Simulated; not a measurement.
# Random alloy of the monolayer 2H WS2-WSe2 line, x = 0.24 (75 atoms): from LDA to hybrid functionals

What does exact exchange change in random alloy of the monolayer 2H WS2-WSe2 line, x = 0.24 (75 atoms)?

Method: Kohn-Sham DFT, PBE, PAW (set soft_2), plane waves.

## 1. Starting point

The cell holds 75 atoms: 25 W, 38 S and 12 Se. Cell: a = 16.075 Å, b = 16.075 Å, c = 18.500 Å, α = 90.0°, β = 90.0°, γ = 120.0°. It derives from WS2 (monolayer 2H WS2-WSe2) and WSe2, repeated 5×5×1. Monolayer 2H WS2-WSe2: 75 atoms, 12 of 50 S sites given to Se at random, cell and internal coordinates interpolated linearly between the end members (Vegard's rule); not relaxed, displaced by a Gaussian of 0.02 Å. Lattice constants are starting values near those of PBE. Vacuum lies along c.

Before any run, some limits are plain. The host structure and its lattice constant were typed by rule, without a check against the phase diagram. The Brillouin zone is sampled at Γ only, in a cell whose shortest periodic width is 14 Å. The levels lack spin–orbit coupling, which is large for the heavy elements here.

## 2. Plane-wave single point

The first run fixes the reference, at a cutoff of 420 eV.

Contents of input.yaml:

```yaml
crystal:
  lattice:
    - [16.075, 0.0, 0.0]
    - [-8.0375, 13.92136, 0.0]
    - [0.0, 0.0, 18.5]
  atoms:
    - { symbol: W, position: [0.00158, 0.99912, 0.49943] }
    - { symbol: S, position: [0.13262, 0.06791, 0.58386] }
    - { symbol: S, position: [0.13496, 0.06557, 0.41399] }
    - { symbol: W, position: [0.00074, 0.2021, 0.49777] }
    - { symbol: S, position: [0.13266, 0.26611, 0.58758] }
    - { symbol: S, position: [0.13184, 0.26642, 0.4127] }
    - { symbol: W, position: [0.00047, 0.40084, 0.49881] }
    - { symbol: Se, position: [0.13541, 0.46796, 0.58689] }
    - { symbol: S, position: [0.13396, 0.46568, 0.41352] }
    - { symbol: W, position: [0.99864, 0.59962, 0.50057] }
    - { symbol: S, position: [0.13219, 0.6661, 0.58561] }
    - { symbol: S, position: [0.1318, 0.6657, 0.41363] }
    - { symbol: W, position: [0.99878, 0.80034, 0.50179] }
    - { symbol: Se, position: [0.13412, 0.86639, 0.58539] }
    - { symbol: S, position: [0.13362, 0.8691, 0.4137] }
    - { symbol: W, position: [0.19934, 0.00027, 0.50227] }
    - { symbol: S, position: [0.33393, 0.06755, 0.58668] }
    - { symbol: Se, position: [0.33207, 0.06503, 0.41327] }
    - { symbol: W, position: [0.20016, 0.20084, 0.50091] }
    - { symbol: S, position: [0.3347, 0.26708, 0.58731] }
    - { symbol: S, position: [0.33329, 0.26847, 0.4142] }
    - { symbol: W, position: [0.19998, 0.4007, 0.49992] }
    - { symbol: S, position: [0.33583, 0.46885, 0.58871] }
    - { symbol: S, position: [0.33056, 0.46459, 0.4131] }
    - { symbol: W, position: [0.20083, 0.60126, 0.50034] }
    - { symbol: S, position: [0.3306, 0.66623, 0.58725] }
    - { symbol: S, position: [0.33417, 0.66776, 0.41341] }
    - { symbol: W, position: [0.19988, 0.80027, 0.50044] }
    - { symbol: S, position: [0.33367, 0.86684, 0.58563] }
    - { symbol: S, position: [0.33389, 0.86684, 0.41487] }
    - { symbol: W, position: [0.40162, 0.00027, 0.49959] }
    - { symbol: Se, position: [0.53284, 0.06728, 0.58643] }
    - { symbol: S, position: [0.53294, 0.06673, 0.41298] }
    - { symbol: W, position: [0.40055, 0.19936, 0.50132] }
    - { symbol: S, position: [0.53426, 0.26752, 0.58517] }
    - { symbol: S, position: [0.53408, 0.26773, 0.41262] }
    - { symbol: W, position: [0.39969, 0.40005, 0.49852] }
    - { symbol: S, position: [0.53433, 0.46788, 0.58542] }
    - { symbol: S, position: [0.53283, 0.46478, 0.41361] }
    - { symbol: W, position: [0.3988, 0.60161, 0.50044] }
    - { symbol: S, position: [0.53275, 0.66555, 0.58773] }
    - { symbol: S, position: [0.53445, 0.664, 0.41499] }
    - { symbol: W, position: [0.40227, 0.80049, 0.4987] }
    - { symbol: S, position: [0.53428, 0.86641, 0.5857] }
    - { symbol: Se, position: [0.5322, 0.86746, 0.41451] }
    - { symbol: W, position: [0.5996, 0.00075, 0.49876] }
    - { symbol: Se, position: [0.73436, 0.06673, 0.58615] }
    - { symbol: Se, position: [0.73383, 0.06791, 0.41446] }
    - { symbol: W, position: [0.60076, 0.2002, 0.50008] }
    - { symbol: S, position: [0.73427, 0.267, 0.58709] }
    - { symbol: S, position: [0.7312, 0.26317, 0.41477] }
    - { symbol: W, position: [0.60304, 0.40063, 0.49989] }
    - { symbol: S, position: [0.73308, 0.4665, 0.58637] }
    - { symbol: S, position: [0.73157, 0.46592, 0.41257] }
    - { symbol: W, position: [0.6001, 0.59957, 0.50054] }
    - { symbol: S, position: [0.73382, 0.66808, 0.58658] }
    - { symbol: S, position: [0.7347, 0.66394, 0.41295] }
    - { symbol: W, position: [0.60294, 0.80363, 0.49973] }
    - { symbol: Se, position: [0.73323, 0.86634, 0.58779] }
    - { symbol: S, position: [0.73346, 0.86764, 0.4133] }
    - { symbol: W, position: [0.79864, 0.00045, 0.50054] }
    - { symbol: S, position: [0.93486, 0.06651, 0.58568] }
    - { symbol: Se, position: [0.93421, 0.06701, 0.41395] }
    - { symbol: W, position: [0.80074, 0.20167, 0.5004] }
    - { symbol: S, position: [0.9365, 0.26826, 0.58706] }
    - { symbol: Se, position: [0.93174, 0.26753, 0.4141] }
    - { symbol: W, position: [0.80176, 0.4015, 0.49957] }
    - { symbol: Se, position: [0.93395, 0.46586, 0.58846] }
    - { symbol: S, position: [0.93041, 0.46414, 0.41186] }
    - { symbol: W, position: [0.79809, 0.59839, 0.50211] }
    - { symbol: S, position: [0.93196, 0.66474, 0.58756] }
    - { symbol: S, position: [0.93172, 0.66489, 0.4146] }
    - { symbol: W, position: [0.80046, 0.79938, 0.50152] }
    - { symbol: Se, position: [0.93466, 0.86899, 0.58689] }
    - { symbol: S, position: [0.93535, 0.86682, 0.41233] }
kpoints:
  mp_grid: { grid: [1, 1, 1] }
hamiltonian:
  xc: pbe
scf:
  occupations: { method: gaussian, width: 0.025 }
output:
  forces: true
  populations: true
  dos:
    method: { smearing: { sigma: 0.08 } }
    de: 0.1
    projected: { site_lists: { S: [S], Se: [Se], W: [W] } }
  eigenvalues: true
  write_density: true
  write_potential: true
  volumetric_format: npy
```

The run is started by

```
$ dft run input.yaml --threads 4 --pin off --max-ram 15872MiB --backend cpu --events-out ev --progress --plain --runs-dir out
```

Numbers of over 12 decimals in the logs are rounded to 6 here.

The log of the run:

```text
Engine: dft, x86_64-unknown-linux-gnu
Pseudopotentials: kind: paw
Pseudopotential: W, paw, valence charge 14, recommended cutoff 420 eV (normal), W.paw
Pseudopotential: S, paw, valence charge 6, recommended cutoff 420 eV (normal), S.paw
Pseudopotential: Se, paw, valence charge 16, recommended cutoff 420 eV (normal), Se.paw
[... 5 lines on functional and potentials left out ...]
Crystal: 75 atoms, lattice volume = 4140.038 Å³
Basis set: ecut = 420 eV, 80845 PW (Γ), exchange–correlation on 216×216×250 points (8 copies of the dense FFT grid, shifted against one another)
Bands: 462, of which v1, the nominal top of the filled ones, is band 385 counted from 1 (384 counted from 0)
Symmetry: 1 space group operations
Space group: P1 (ITA 1), of the structure as read, at distance tolerance 1.6e-4 Å
k-points: 1
[... 7 lines on functional and potentials left out ...]
Initial density: superposition of atomic densities (neutral atoms: chi_scale 0, normalization atom), corrected by the library's trained network
Initial wavefunctions: pseudopotential atomic-orbital guess
Functional: x = pbe(κ = 0.804, μ = 0.219515), c = pbe(β = 0.066725)
SCF iter   1: F=—  HF=-359581.714419 eV  |F-HF|=—  |Δ(HF+E_count)|=         —  Δρ=3.11e-3  dr2=3.91e-1  ethr=1.77e-3  ⟨swp⟩=8.0  Hψ=1987  notcnv=0
preconditioner: auto → Resta (q_TF=auto, 2.061 Å⁻¹)  ε∞=3.3  [insulator: Δε(μ)=2.061 eV  Ē_g=8.148 eV  σ=0.025 eV  W_gap=1.00  n_scr=564 (ndim 8)  ℏωp=12.2 eV  f_vac=0.639  D(μ)=0.00/eV (n_scr^D=0)  ε∞_Penn≈3.3  vacuum switching on, ρ_ref=4.8e-3 e/Å³]
SCF iter   2: F=—  HF=-359581.808463 eV  |F-HF|=—  |Δ(HF+E_count)|=   9.40e-2  Δρ=1.80e-3  dr2=1.30e-1  ethr=5.08e-5  ⟨swp⟩=4.0  Hψ=1059  notcnv=0  defer=59
SCF iter   3: F=—  HF=-359581.842979 eV  |F-HF|=—  |Δ(HF+E_count)|=   3.45e-2  Δρ=1.05e-3  dr2=4.35e-2  ethr=1.69e-5  ⟨swp⟩=2.0  Hψ=595  notcnv=0  defer=59
SCF iter   4: F=—  HF=-359581.868463 eV  |F-HF|=—  |Δ(HF+E_count)|=   2.55e-2  Δρ=6.31e-4  dr2=4.01e-2  ethr=5.65e-6  ⟨swp⟩=2.0  Hψ=595  notcnv=0  defer=59
SCF iter   5: F=—  HF=-359581.869672 eV  |F-HF|=—  |Δ(HF+E_count)|=   1.21e-3  Δρ=1.59e-4  dr2=1.73e-3  ethr=5.21e-6  ⟨swp⟩=2.0  Hψ=541  notcnv=0  defer=59
SCF iter   6: F=—  HF=-359581.870049 eV  |F-HF|=—  |Δ(HF+E_count)|=   3.78e-4  Δρ=5.83e-5  dr2=3.90e-4  ethr=2.25e-7  ⟨swp⟩=3.0  Hψ=629  notcnv=0  defer=59
SCF iter   7: F=—  HF=-359581.870051 eV  |F-HF|=—  |Δ(HF+E_count)|=   1.51e-6  Δρ=3.95e-5  dr2=2.25e-4  ethr=5.07e-8  ⟨swp⟩=3.0  Hψ=585  notcnv=0  defer=59
SCF iter   8: F=—  HF=-359581.870013 eV  |F-HF|=—  |Δ(HF+E_count)|=   3.83e-5  Δρ=1.35e-5  dr2=1.12e-5  ethr=2.92e-8  ⟨swp⟩=2.0  Hψ=541  notcnv=0  defer=59
SCF iter   9: F=—  HF=-359581.870856 eV  |F-HF|=—  |Δ(HF+E_count)|=   8.43e-4  Δρ=8.04e-6  dr2=8.17e-6  ethr=1.46e-9  ⟨swp⟩=2.0  Hψ=691  notcnv=0  defer=59
SCF iter  10: F=—  HF=-359581.870855 eV  |F-HF|=—  |Δ(HF+E_count)|=   3.14e-7  Δρ=4.09e-6  dr2=1.86e-6  ethr=1.06e-9  ⟨swp⟩=2.0  Hψ=568  notcnv=0  defer=59
SCF iter  11: F=—  HF=-359581.870855 eV  |F-HF|=—  |Δ(HF+E_count)|=   8.61e-9  Δρ=1.44e-6  dr2=1.74e-7  ethr=2.42e-10  ⟨swp⟩=2.0  Hψ=576  notcnv=0  defer=59
SCF iter  12: F=-359581.870856 eV  HF=-359581.870855 eV  |F-HF|=1.05e-7  |Δ(HF+E_count)|=   7.19e-8  Δρ=7.59e-7  dr2=3.60e-8  ethr=1.30e-11  ⟨swp⟩=21.0  Hψ=3848  notcnv=0
SCF 1 converged in 12 iterations: F = -359581.870856 eV  dr2 = 3.60e-8
  greatest PAW one-centre occupation: 1.000 electrons in one spin orbital (limit 2), on the Se atom at site 44 (counted from 0), in its partial waves of l = 2
SCF converged after 12 iterations
Free energy (F): -359581.870856 eV
Harris-Foulkes:  -359581.870855 eV  (|F-HF|=1.05e-7)
Internal energy: -359581.870856 eV  (E = F + TS)
E sigma→0 (E₀):  -359581.870856 eV
Fermi energy:    1.025035 eV
--- Per-component energies (eV) ---
  E_band       = -17430.915689
  E_kinetic    = 16763.657775
  E_local      = -487261.300367  (includes V_loc(G=0)·N_el)
  E_nonlocal   = -6054.781837
  E_hartree    = 235147.192862
  E_xc         = -11626.791131
  E_vxc        = -10487.692499  (∫ρ·V_xc dr)
  E_paw        = -259806.874408  (= ΣΔE_a)
  E_vpaw       = -685.152916  (= ΣTr[D̂ρ^β])
  E_aug_tail   = -0.008409  (compensation charges beyond the density's cutoff)
  E_ewald      = 153257.034660
  E_smearing   = -0.000000  (= −TS)
  E_closure    = -0.000000  (closes the sum)
  Σ components = -359581.870856   (vs F -359581.870856, Δ=0.00e0)
--- Forces (eV/Å), atoms counted from 1 ---
  atom   1  W      0.21672469     0.77145785    -0.45955686
  atom   2  S      0.14311499     0.11233443     0.36365838
  atom   3  S     -0.17814489     0.34096618     0.58043494
  atom   4  W      1.10545526     0.10647981     2.83406046
  atom   5  S      0.02671407     0.19658858    -1.04950099
  atom   6  S      0.37904742     0.16789332     0.72032520
  atom   7  W      0.01600766     0.27663885    -0.04876038
  atom   8  Se    -0.25530794    -0.12651944     1.95538763
  atom   9  S     -0.11476716     0.40471611     0.51438848
  atom  10  W      0.20948035     0.42910231    -1.15433383
  atom  11  S      0.05988116     0.16111134    -0.41515100
  atom  12  S     -0.01301938     0.13562637     0.77034601
  atom  13  W      0.43146195    -1.33387459    -2.64363462
  atom  14  Se    -0.14265040    -0.12159280     3.10838345
[...]
atom  74  Se    -0.13732087    -0.26059447     2.61773946
  atom  75  S     -0.27033325    -0.17958798     0.98895223
  max |Σ_I F_I| component: 7.36e-5 eV/Å
--- Band table (eV) ---
  k-point 0: bands = ["-73.9747", "-73.9666", "-73.9557", "-73.9543", [... 446 levels ...], "3.6390", "3.6508", "3.6548", "3.6746", "3.6828", "3.7677", "3.7837", "3.8458", "3.8575", "3.8717", "3.9190", "3.9335"]
--- Löwdin populations: 75 sites ---
  site symbol       q [e]
     0      W     13.5673
     1      S      6.1213
     2      S      6.1491
[...]
74      S      6.1501
  spilling = 0.007455 (of n_electrons = 770.000000)
```

Elapsed: 53 s, on 4 threads of AMD EPYC 7R13 (Zen 3), shared host; peak memory 5.2 GiB.

Reading the cycles: dr2 is the Hartree energy of the density residual (eV), the measure of convergence; HF is the Harris–Foulkes estimate of the energy, which meets the free energy F at convergence.

Read from the output:

```
free energy                                      : -359581.8709 eV
free energy per atom                             : -4794.4249 eV/atom
SCF cycles                                       : 12
r.m.s. force component                           : 0.875 eV/Å
longest force                                    : 3.27 eV/Å
Fermi energy                                     : 1.025 eV
gap (highest filled to lowest empty level) : 2.075 eV
potential in mid-vacuum, over the Fermi level    : 4.644 eV
potential 4.5 Å over the upper face              : 4.63 eV
potential 4.5 Å under the lower face             : 4.657 eV
spilling of the projection                       : 0.007455
```

The r.m.s. force component of 0.88 eV/Å sets the scale for the differences below.

## 3. Functional HSE06

HSE06 mixes in a quarter of exact exchange at short range, which counters self-interaction, at a higher cost.

This step: Kohn-Sham DFT, HSE06, PAW (set soft_2), plane waves.

Changes to input.yaml since step 2:

```diff
@@ -10,3 +10,3 @@
 hamiltonian:
-  xc: pbe
+  xc: hse06
 scf:
@@ -21,4 +21 @@
   eigenvalues: true
-  write_density: true
-  write_potential: true
-  volumetric_format: npy
```

The log of the run:

```text
[...]
Crystal: 75 atoms, lattice volume = 4140.038 Å³
Basis set: ecut = 420 eV, 80845 PW (Γ), exchange–correlation on 216×216×250 points (8 copies of the dense FFT grid, shifted against one another)
Bands: 462, of which v1, the nominal top of the filled ones, is band 385 counted from 1 (384 counted from 0)
Symmetry: 1 space group operations
[...]
k-points: 1
[...]
SCF iter   1: F=—  HF=-359581.696458 eV  |F-HF|=—  |Δ(HF+E_count)|=         —  Δρ=3.50e-3  dr2=3.29e-1  ethr=1.77e-3  ⟨swp⟩=6.0  Hψ=1935  notcnv=0
[...]
iter 5 solved again at ethr=8.37e-7 eV; its pass at ethr=1.07e-5 eV (dr2=6.45e-3 eV) is discarded
SCF iter   5: F=—  HF=-359581.842730 eV  |F-HF|=—  |Δ(HF+E_count)|=   8.34e-3  Δρ=5.26e-4  dr2=8.84e-3  ethr=8.37e-7  ⟨swp⟩=5.0  Hψ=2209  notcnv=0  defer=8
eigensolver tolerance schedule calibrated: the retry pair's looser diagonalisation under-reported the residual by θ = 0.27 (0.24/decade); ethr = c·dr2/N_el runs at the constant in force after the calibration composes with the one it found (an armed cap, an earlier calibration), c = 1.7e-2
SCF iter   6: F=—  HF=-359581.847434 eV  |F-HF|=—  |Δ(HF+E_count)|=   4.70e-3  Δρ=2.89e-4  dr2=6.05e-3  ethr=1.92e-7  ⟨swp⟩=6.0  Hψ=1260  notcnv=0  defer=7
SCF iter   7: F=-359581.848514 eV  HF=-359581.848257 eV  |F-HF|=2.57e-4  |Δ(HF+E_count)|=   8.23e-4  Δρ=1.24e-4  dr2=4.16e-4  ethr=1.31e-7  ⟨swp⟩=7.0  Hψ=1144  notcnv=0  defer=3
SCF 1 stopped early in 7 iterations: F = -359581.848514 eV  dr2 = 4.16e-4
[...]
Exchange kernel: α = 0.2500, screened, ω = 0.2079 Å⁻¹, Wigner–Seitz truncation, v(0) = 1035.1281 eV·Å³, q-mesh 1×1×1, nearest image of the exchange supercell L = 16.07 Å, pair-density grid 72×72×81, without the augmentation charges, whose exchange is taken in its separable form (sized by the pseudopotential files, 96×96×125 at the most)
Frozen-core exchange: fock
SCF iter   1: F=—  HF=-359643.982094 eV  |F-HF|=—  |Δ(HF+E_count)|=         —  Δρ=4.09e-3  dr2=1.32e0  ethr=5.40e-7  ⟨swp⟩=8.0  Hψ=2443  notcnv=0
[...]
SCF iter   9: F=—  HF=-359643.780651 eV  |F-HF|=—  |Δ(HF+E_count)|=   4.69e-3  Δρ=8.82e-5  dr2=5.87e-4  ethr=1.37e-9  ⟨swp⟩=7.0  Hψ=2019  notcnv=0
SCF iter  10: F=-359643.780541 eV  HF=-359643.780556 eV  |F-HF|=1.48e-5  |Δ(HF+E_count)|=   9.53e-5  Δρ=2.36e-5  dr2=2.78e-5  ethr=1.37e-9  ⟨swp⟩=5.0  Hψ=1356  notcnv=0
SCF 2 stopped early in 10 iterations: F = -359643.780541 eV  dr2 = 2.78e-5
  Residual-converged pass: ⟨swp⟩=4.0  Hψ=1180  notcnv=0  max |occ|·‖R‖ = 5.7e-6 eV (tolerance 6.7e-6 eV)  dr2=2.78e-5  dr2_onsite=9.44e-7  max |Δocc| = 0.0e0
hybrid outer 1: dexx = +2.159e-1 eV, tail = 5.16e-4 eV
[...]
Frozen-core exchange: fock
SCF iter   1: F=—  HF=-359643.782443 eV  |F-HF|=—  |Δ(HF+E_count)|=         —  Δρ=2.71e-5  dr2=5.57e-5  ethr=3.35e-7  ⟨swp⟩=12.0  Hψ=1115  notcnv=0
[...]
SCF iter   9: F=—  HF=-359643.782464 eV  |F-HF|=—  |Δ(HF+E_count)|=   3.32e-8  Δρ=5.23e-7  dr2=2.33e-8  ethr=9.75e-12 (applied; sched 2.58e-12)  ⟨swp⟩=3.0  Hψ=946  notcnv=0
SCF iter  10: F=-359643.782464 eV  HF=-359643.782464 eV  |F-HF|=1.34e-8  |Δ(HF+E_count)|=   8.28e-8  Δρ=5.94e-7  dr2=1.74e-8  ethr=8.12e-12 (applied; sched 1.00e-12)  ⟨swp⟩=8.0  Hψ=992  notcnv=0
SCF 3 converged in 10 iterations: F = -359643.782464 eV  dr2 = 1.74e-8
[...]
hybrid outer 2: dexx = +2.292e-5 eV, tail = 2.08e-7 eV, Δε = 3.54e-3 eV (about 1.01e-4 eV left of the loop's levels), ΔF = 8.14e-3 eV/Å (tail 9.25e-4)
solve of the band table under the exchange operator: bands taken at once cut from 16 to 2, because the solve could otherwise hold 14.46 GiB against the 14.09 GiB of host memory that it is priced against. The band table is unchanged; the solve can take longer. [...]
hybrid SCF converged: 2 outer / 20 inner (+7 warm-up), last move |dexx| = 2.29e-5 eV, tail = 2.08e-7 eV
Stability not checked: this state was not tested for a lower state beside it, because the functional holds exact exchange (a hybrid, or Hartree-Fock), whose exchange loop this test does not read (fock_operator; see scf.lower_state_search)
Free energy (F): -359643.782465 eV
Frozen-core exchange: fock
[...]
Internal energy: -359643.782465 eV  (E = F + TS)
E sigma→0 (E₀):  -359643.782465 eV
Fermi energy:    0.905102 eV
[...]
Σ components = -359643.782465   (vs F -359643.782465, Δ=5.82e-11)
--- Forces (eV/Å), atoms counted from 1 ---
  atom   1  W      0.20178363     0.78612692    -0.47608143
  atom   2  S      0.15725954     0.10937557    -0.09968966
  atom   3  S     -0.19457792     0.34463875     1.10045185
  atom   4  W      1.12344185     0.09482727     2.89716391
[...]
atom  75  S     -0.27531107    -0.17348550     1.52597765
  max |Σ_I F_I| component: 7.33e-5 eV/Å
--- Band table (eV) ---
[...]
--- Löwdin populations: 75 sites ---
  site symbol       q [e]
     0      W     13.5131
     1      S      6.1405
     2      S      6.1688
[...]
74      S      6.1702
  spilling = 0.008088 (of n_electrons = 770.000000)
```

The job ended after 15 min (4 threads; peak memory 12 GiB).

Forces differ from the reference by 241 meV/Å r.m.s., 28 % of their size; the gap by +0.60 eV. It took 15 min and 27 cycles; the reference's time can't be set against it, since the two runs asked for unlike analyses.

Read from the output:

| Item | Value |
| --- | --- |
| free energy | -359643.7825 eV |
| free energy per atom | -4795.2504 eV/atom |
| SCF cycles | 27 |
| r.m.s. force component | 0.9101 eV/Å |
| longest force | 3.109 eV/Å |
| Fermi energy | 0.9051 eV |
| gap (highest filled to lowest empty level) | 2.672 eV |
| spilling of the projection | 0.008088 |

Length of the force by element:

```tsv
element	coordination	atoms	mean length of the force (eV/Å)	spread	least	most
S	all	38	1.23	0.318	0.216	1.94
Se	all	12	1.94	0.537	1.04	2.81
W	all	25	1.56	0.795	0.264	3.11
```

Löwdin charges by element (they lack the spilled electrons, 0.083 e an atom on average):

```tsv
element	coordination	atoms	mean charge (e)	spread	least	most
S	all	38	-0.168	0.0115	-0.196	-0.141
Se	all	12	-0.0156	0.0096	-0.0338	0.0035
W	all	25	0.512	0.0451	0.407	0.578
```

Charge against the make-up of the first shell:

```tsv
Se neighbours of W	atoms	mean charge (e)
0	6	0.568
1	8	0.528
2	7	0.491
3	2	0.452
4	2	0.415
```

Density of states as counts of states in windows of 1 eV (from the Fermi level), total and the larger projections:

```tsv
from (eV)	to (eV)	total	W d	S p	Se p	S s
-18	-17	2.9	0.0	0.0	0.0	0.9
-17	-16	11.5	0.2	0.4	0.2	5.0
-16	-15	61.5	6.0	1.4	0.6	36.2
-15	-14	24.1	3.9	0.3	0.1	17.6
-14	-9	0.0	0.0	0.0	0.0	0.0
-9	-8	10.0	2.4	3.8	2.0	0.4
-8	-7	52.0	14.9	23.8	7.5	1.2
-7	-6	47.6	10.7	24.3	7.0	2.5
-6	-5	45.2	14.6	21.4	5.5	1.5
-5	-4	53.4	16.0	27.6	7.5	0.5
-4	-3	62.0	15.9	34.8	8.9	1.1
-3	-2	52.6	19.2	22.0	8.7	0.3
-2	-1	27.2	18.8	5.0	2.0	0.3
-1	1	0.0	0.0	0.0	0.0	0.0
1	2	41.7	25.3	10.8	2.5	0.3
2	3	75.2	47.3	16.3	5.3	1.4
```

The curve was stored every 0.10 eV, coarse against its broadening of 0.08 eV, so these counts are rough.

The stored curve holds about 450 of the 770 electrons; the rest, give or take the few that broadening carries across the Fermi level, lie in deeper levels below its range.

The levels nearest the highest filled one (over half full), pooled over k-points and spins:

```tsv
level less the highest filled one (eV)	occupation
-0.234	2
-0.222	2
-0.179	2
-0.175	2
-0.163	2
0	2
2.67	0
2.69	0
2.71	0
2.74	0
2.77	0
2.78	0
```

(Continued in part 2 of 2.)

[Logs are printed without paths, hosts, clocks, repeated set-up lines and the standing remarks that a program may print on its own settings, such as how far it seeks lower states.]

[Hosts, paths, dates, database ids (printed as entryN), source tags and the programs' standing remarks are cut or masked in the printed files.]
